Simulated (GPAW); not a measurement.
## Screening of a field by 1T-PbBrI monolayer

Aim: the dipole that a field along the normal induces in 1T-PbBrI monolayer.

Main program and level: GPAW 26.7.0; GPAW, PAW setups; layer in a repeated cell with vacuum, relaxation of atoms and in-plane cell, in the first sound run; inputs show where later runs differ.

## (1) Starting point

The cell holds 3 atoms: 1 I, 1 Pb and 1 Br. Cell: a = 4.142 Å, b = 4.142 Å, c = 16.488 Å, α = 90.0°, β = 90.0°, γ = 120.0°. Vacuum lies along c.

Coordinates:

```
I Pb Br
1.0
     4.14242    0.00000    0.00000
    -2.07121    3.58744    0.00000
     0.00000    0.00000   16.48790
I Pb Br
1 1 1
Direct
  0.66667 0.33333 0.42455
  0.00000 0.00000 0.51251
  0.33333 0.66667 0.57544
```

## (2) Relaxing the atoms

The atoms are relaxed first, since the surface dipole, and with it the work function, follows the positions of the outer layers.

run.py

```python
import json
import numpy as np
from ase import Atoms
from ase.filters import FrechetCellFilter
from ase.optimize import BFGS
from gpaw import GPAW, PW

slab = Atoms(
    ['I', 'Pb', 'Br'],
    positions=[
        [2.07121, 1.19581, 7.00000],
        [0.00000, 0.00000, 8.45028],
        [-0.00000, 2.39163, 9.48786]],
    cell=[[4.14242, 0.0, 0.0], [-2.07121, 3.58744, 0.0], [0.0, 0.0, 16.4879]],
    pbc=[True, True, True])

slab.calc = GPAW(mode=PW(600), xc='PBE', kpts={'size': (9, 9, 1), 'gamma': True},
                 occupations={'name': 'fermi-dirac', 'width': 0.05}, nbands='200%',
                 convergence={'density': 1e-05}, maxiter=200,
                 symmetry={'tolerance': 1e-3}, txt='slab.txt')
result = {}
# The in-plane cell is free; stress needs a cell that repeats along all three vectors
path = []
opt = BFGS(FrechetCellFilter(slab, mask=[1, 1, 0, 0, 0, 1]), maxstep=0.2)
opt.attach(lambda: path.append((slab.get_potential_energy(), slab.positions.tolist(), slab.get_forces().tolist())))
result['relaxed'] = bool(opt.run(fmax=0.02, steps=45))
result['path'] = path
result['cell'] = slab.cell.tolist()
print('in-plane lattice', slab.cell.cellpar().round(4)[[0, 1, 5]])
energy = slab.get_potential_energy()
fermi = slab.calc.get_fermi_level()
v = slab.calc.get_electrostatic_potential().mean((0, 1)) - fermi
n = slab.calc.get_pseudo_density().mean((0, 1))
L = slab.cell[2, 2]
z = np.arange(len(v)) * L / len(v)
low, high = slab.positions[:, 2].min(), slab.positions[:, 2].max()
below, above = np.interp([low - 4.8, high + 4.8], z, v)
slopes = [np.interp(x, z, np.gradient(v, z)) for x in (low - 4.8, high + 4.8)]
eps = np.array([[slab.calc.get_eigenvalues(k, s) for k in range(len(slab.calc.get_ibz_k_points()))]
                for s in range(slab.calc.get_number_of_spins())]) - fermi
top, bottom = eps[eps < 0].max(), eps[eps > 0].min()
dipole = slab.get_dipole_moment()[2]
print(f'energy {energy:.4f} eV, Fermi level {fermi:.4f} eV, dipole {dipole:.5f} e A')
print(f'potential 4.8 A off the faces, from the Fermi level: lower {below:.4f} eV, upper {above:.4f} eV')
print(f'slope of the potential there: lower {slopes[0]:.5f}, upper {slopes[1]:.5f} eV/A')
print(f'nearest levels on the mesh: {top:.4f} and {bottom:.4f} eV')
print('magnetic moment', round(slab.get_magnetic_moment(), 3))
result.update(energy=energy, fermi=fermi, dipole=dipole, below=below, above=above, slopes=slopes, edges=[top, bottom],
              z=z.tolist(), v=v.tolist(), n=n.tolist(), positions=slab.positions.tolist(),
              forces=slab.get_forces(apply_constraint=False).tolist(), moments=slab.get_magnetic_moments().tolist())
json.dump(result, open('result.json', 'w'))
```

Launch:

```bash
$ OMP_NUM_THREADS=1 OPENBLAS_NUM_THREADS=1 python run.py
```

The log of the run:

```text
Step          Energy          fmax
BFGS:    0       -5.759007        6.390562
BFGS:    1       -7.296064        4.326877
BFGS:    2       -8.963217        1.292582
BFGS:    3       -9.218015        0.581533
BFGS:    4       -9.260574        0.303625
BFGS:    5       -9.264516        0.228252
BFGS:    6       -9.267395        0.177765
BFGS:    7       -9.274398        0.237586
BFGS:    8       -9.282816        0.244909
BFGS:    9       -9.290157        0.234539
BFGS:   10       -9.294862        0.283556
BFGS:   11       -9.298660        0.262378
BFGS:   12       -9.303379        0.236292
BFGS:   13       -9.309531        0.150221
BFGS:   14       -9.312752        0.059129
BFGS:   15       -9.313492        0.013523
in-plane lattice [  4.5711   4.5711 120.    ]
energy -9.3135 eV, Fermi level -1.8433 eV, dipole -0.03245 e A
potential 4.8 A off the faces, from the Fermi level: lower 5.1602 eV, upper 5.2267 eV
slope of the potential there: lower -0.01983, upper -0.01969 eV/A
nearest levels on the mesh: -1.5576 and 1.1329 eV
magnetic moment 0.0
```

It took 18 min on 1 thread of Arm Neoverse V1, shared host; peak memory 0.49 GiB.

Numbers from this step:

* dipole along the normal: -0.03245 e·Å
* levels nearest the Fermi level on the mesh: -1.558, 1.133 eV from the Fermi level

The electrostatic potential energy of an electron (without an applied field's), less the Fermi level, planar mean by z:

```
z (Å)  electrostatic potential energy of an electron (without an applied field's), less the Fermi level, planar mean (eV)
  0.0                                                                                                                5.19
  0.5                                                                                                                5.18
  1.0                                                                                                                5.17
  1.5                                                                                                                5.16
  2.0                                                                                                                5.15
  2.5                                                                                                                5.14
  3.0                                                                                                                5.13
  3.5                                                                                                                5.12
  4.0                                                                                                                5.09
  4.5                                                                                                                4.99
  5.0                                                                                                                4.57
  5.5                                                                                                                2.81
  6.0                                                                                                               -3.49
  6.5                                                                                                               -11.2
  7.0                                                                                                               -4.70
  7.5                                                                                                               -1.10
  8.0                                                                                                               -6.46
  8.5                                                                                                               -11.3
  9.0                                                                                                               -4.18
  9.5                                                                                                               -3.00
 10.0                                                                                                               -7.36
 10.5                                                                                                               -1.01
 11.0                                                                                                                3.83
 11.5                                                                                                                4.99
 12.0                                                                                                                5.22
 12.5                                                                                                                5.26
 13.0                                                                                                                5.26
 13.5                                                                                                                5.25
 14.0                                                                                                                5.24
 14.5                                                                                                                5.23
 15.0                                                                                                                5.22
 15.5                                                                                                                5.21
 16.0                                                                                                                5.20
```

Pseudo valence density, planar mean against z:

```
z (Å)  pseudo valence density, planar mean (e/Å³)
 0.00                                           0
 0.52                                           0
 0.86                                           0
 1.37                                           0
 1.72                                      1.6e-6
 2.23                                      6.3e-6
 2.58                                      1.8e-5
 3.09                                      8.6e-5
 3.61                                      4.0e-4
 3.95                                     0.00112
 4.47                                     0.00523
 4.81                                      0.0145
 5.32                                      0.0626
 5.67                                       0.143
 6.18                                       0.188
 6.70                                       0.157
 7.04                                       0.242
 7.56                                       0.209
 7.90                                       0.315
 8.42                                       0.713
 8.76                                       0.474
 9.27                                       0.265
 9.62                                       0.267
10.13                                       0.221
10.65                                       0.175
10.99                                      0.0784
11.51                                      0.0163
11.85                                     0.00551
12.37                                     0.00110
12.71                                      3.8e-4
13.22                                      7.6e-5
13.74                                      1.5e-5
14.08                                      5.4e-6
14.60                                      1.1e-6
14.94                                           0
15.46                                           0
15.80                                           0
16.32                                           0
```

The relaxation lowered the energy of the cell by 3.55 eV (energies extrapolated to zero smearing; the optimiser's log prints free energies). The largest force left on a free atom is 0.0085 eV/Å.

## (3) Plane waves, PBE

The work function is the vacuum plateau of the electrostatic potential less the Fermi level; a dipole layer lets the two faces have plateaus of their own.

This step: GPAW, PAW setups; slab in vacuum (GPAW 26.7.0).

The cell differs from the one that the last finished run ended in (c 16.488 → 17.520 Å).

Changes to run.py since step 2:

```diff
@@ -3,4 +3,2 @@
 from ase import Atoms
-from ase.filters import FrechetCellFilter
-from ase.optimize import BFGS
 from gpaw import GPAW, PW
@@ -10,21 +8,14 @@
     positions=[
-        [2.07121, 1.19581, 7.00000],
-        [0.00000, 0.00000, 8.45028],
-        [-0.00000, 2.39163, 9.48786]],
-    cell=[[4.14242, 0.0, 0.0], [-2.07121, 3.58744, 0.0], [0.0, 0.0, 16.4879]],
-    pbc=[True, True, True])
+        [2.28556, 1.31957, 7.00000],
+        [-0.00000, 0.00000, 8.92237],
+        [-0.00000, 2.63914, 10.51957]],
+    cell=[[4.57112, -0.0, 0.0], [-2.28556, 3.95871, 0.0], [0.0, 0.0, 17.5196]],
+    pbc=[True, True, False])
 
-slab.calc = GPAW(mode=PW(600), xc='PBE', kpts={'size': (9, 9, 1), 'gamma': True},
+slab.calc = GPAW(mode=PW(400), xc='PBE', kpts={'size': (9, 9, 1), 'gamma': True},
                  occupations={'name': 'fermi-dirac', 'width': 0.05}, nbands='200%',
                  convergence={'density': 1e-05}, maxiter=200,
+                 poissonsolver={'dipolelayer': 'xy'},
                  symmetry={'tolerance': 1e-3}, txt='slab.txt')
 result = {}
-# The in-plane cell is free; stress needs a cell that repeats along all three vectors
-path = []
-opt = BFGS(FrechetCellFilter(slab, mask=[1, 1, 0, 0, 0, 1]), maxstep=0.2)
-opt.attach(lambda: path.append((slab.get_potential_energy(), slab.positions.tolist(), slab.get_forces().tolist())))
-result['relaxed'] = bool(opt.run(fmax=0.02, steps=45))
-result['path'] = path
-result['cell'] = slab.cell.tolist()
-print('in-plane lattice', slab.cell.cellpar().round(4)[[0, 1, 5]])
 energy = slab.get_potential_energy()
```

The log of the run:

```text
energy -9.2302 eV, Fermi level -1.8954 eV, dipole -0.02231 e A
potential 4.8 A off the faces, from the Fermi level: lower 4.9371 eV, upper 5.1618 eV
slope of the potential there: lower -0.00007, upper 0.00010 eV/A
nearest levels on the mesh: -1.7064 and 0.9866 eV
magnetic moment 0.0
```

Wall time 41 s (1 thread); peak memory 0.25 GiB.

Numbers from this step:

```yaml
dipole_along_the_normal: -0.02231 e·Å
levels_nearest_the_fermi_level_on_the_mesh: -1.706, 0.9866 eV from the Fermi level
upper_work_function: 5.162 eV
lower_work_function: 4.937 eV
upper_ionisation_energy: 6.868 eV
```

Table of electrostatic potential energy of an electron (without an applied field's), less the Fermi level, planar mean by z:

```
z (Å)  electrostatic potential energy of an electron (without an applied field's), less the Fermi level, planar mean (eV)
  0.0                                                                                                                5.05
  0.5                                                                                                                4.94
  1.0                                                                                                                4.94
  1.5                                                                                                                4.94
  2.0                                                                                                                4.94
  2.5                                                                                                                4.94
  3.0                                                                                                                4.94
  3.5                                                                                                                4.94
  4.0                                                                                                                4.93
  4.5                                                                                                                4.91
  5.0                                                                                                                4.82
  5.5                                                                                                                4.41
  6.0                                                                                                                2.64
  6.5                                                                                                               -3.62
  7.0                                                                                                               -11.3
  7.5                                                                                                               -4.88
  8.0                                                                                                               -1.22
  8.5                                                                                                               -6.60
  9.0                                                                                                               -11.4
  9.5                                                                                                               -4.34
 10.0                                                                                                               -3.16
 10.5                                                                                                               -7.53
 11.0                                                                                                               -1.17
 11.5                                                                                                                3.68
 12.0                                                                                                                4.86
 12.5                                                                                                                5.10
 13.0                                                                                                                5.15
 13.5                                                                                                                5.16
 14.0                                                                                                                5.16
 14.5                                                                                                                5.16
 15.0                                                                                                                5.16
 15.5                                                                                                                5.16
 16.0                                                                                                                5.16
 16.5                                                                                                                5.16
 17.0                                                                                                                5.16
```

Pseudo valence density, planar mean against z:

z (Å), pseudo valence density, planar mean (e/Å³) and a bar from the least value:
```
     0.00      0.000 
     0.43      0.000 
     0.87      0.000 
     1.30      0.000 
     1.95      0.000 
     2.38      0.000 
     2.81      0.000 
     3.24      0.000 
     3.68      0.000 
     4.11      0.000 
     4.76      0.003 
     5.19      0.010 
     5.62      0.036 ##
     6.06      0.112 #####
     6.49      0.214 #########
     6.92      0.112 #####
     7.57      0.241 ##########
     8.00      0.205 #########
     8.44      0.336 ##############
     8.87      0.704 ##############################
     9.30      0.438 ###################
     9.73      0.268 ###########
    10.38      0.234 ##########
    10.81      0.229 ##########
    11.25      0.145 ######
    11.68      0.045 ##
    12.11      0.012 
    12.54      0.003 
    13.19      0.000 
    13.63      0.000 
    14.06      0.000 
    14.49      0.000 
    14.92      0.000 
    15.36      0.000 
    16.01      0.000 
    16.44      0.000 
    16.87      0.000 
    17.30      0.000
```

The layer is gapped, so the Fermi level lies somewhere inside the gap, set by smearing and numerics, and these work functions are no property of the material; the band edges below the vacuum level are. The potential is flat to 9.7e-5 eV/Å where it is read, so the vacuum is wide enough.

[end of part 1 of 3]

[Logs are printed without paths, hosts, clocks, repeated set-up lines and the standing remarks that a program may print on its own settings, such as how far it seeks lower states.]

[Hosts, paths, dates, database ids (printed as entryN), source tags and the programs' standing remarks are cut or masked in the printed files.]
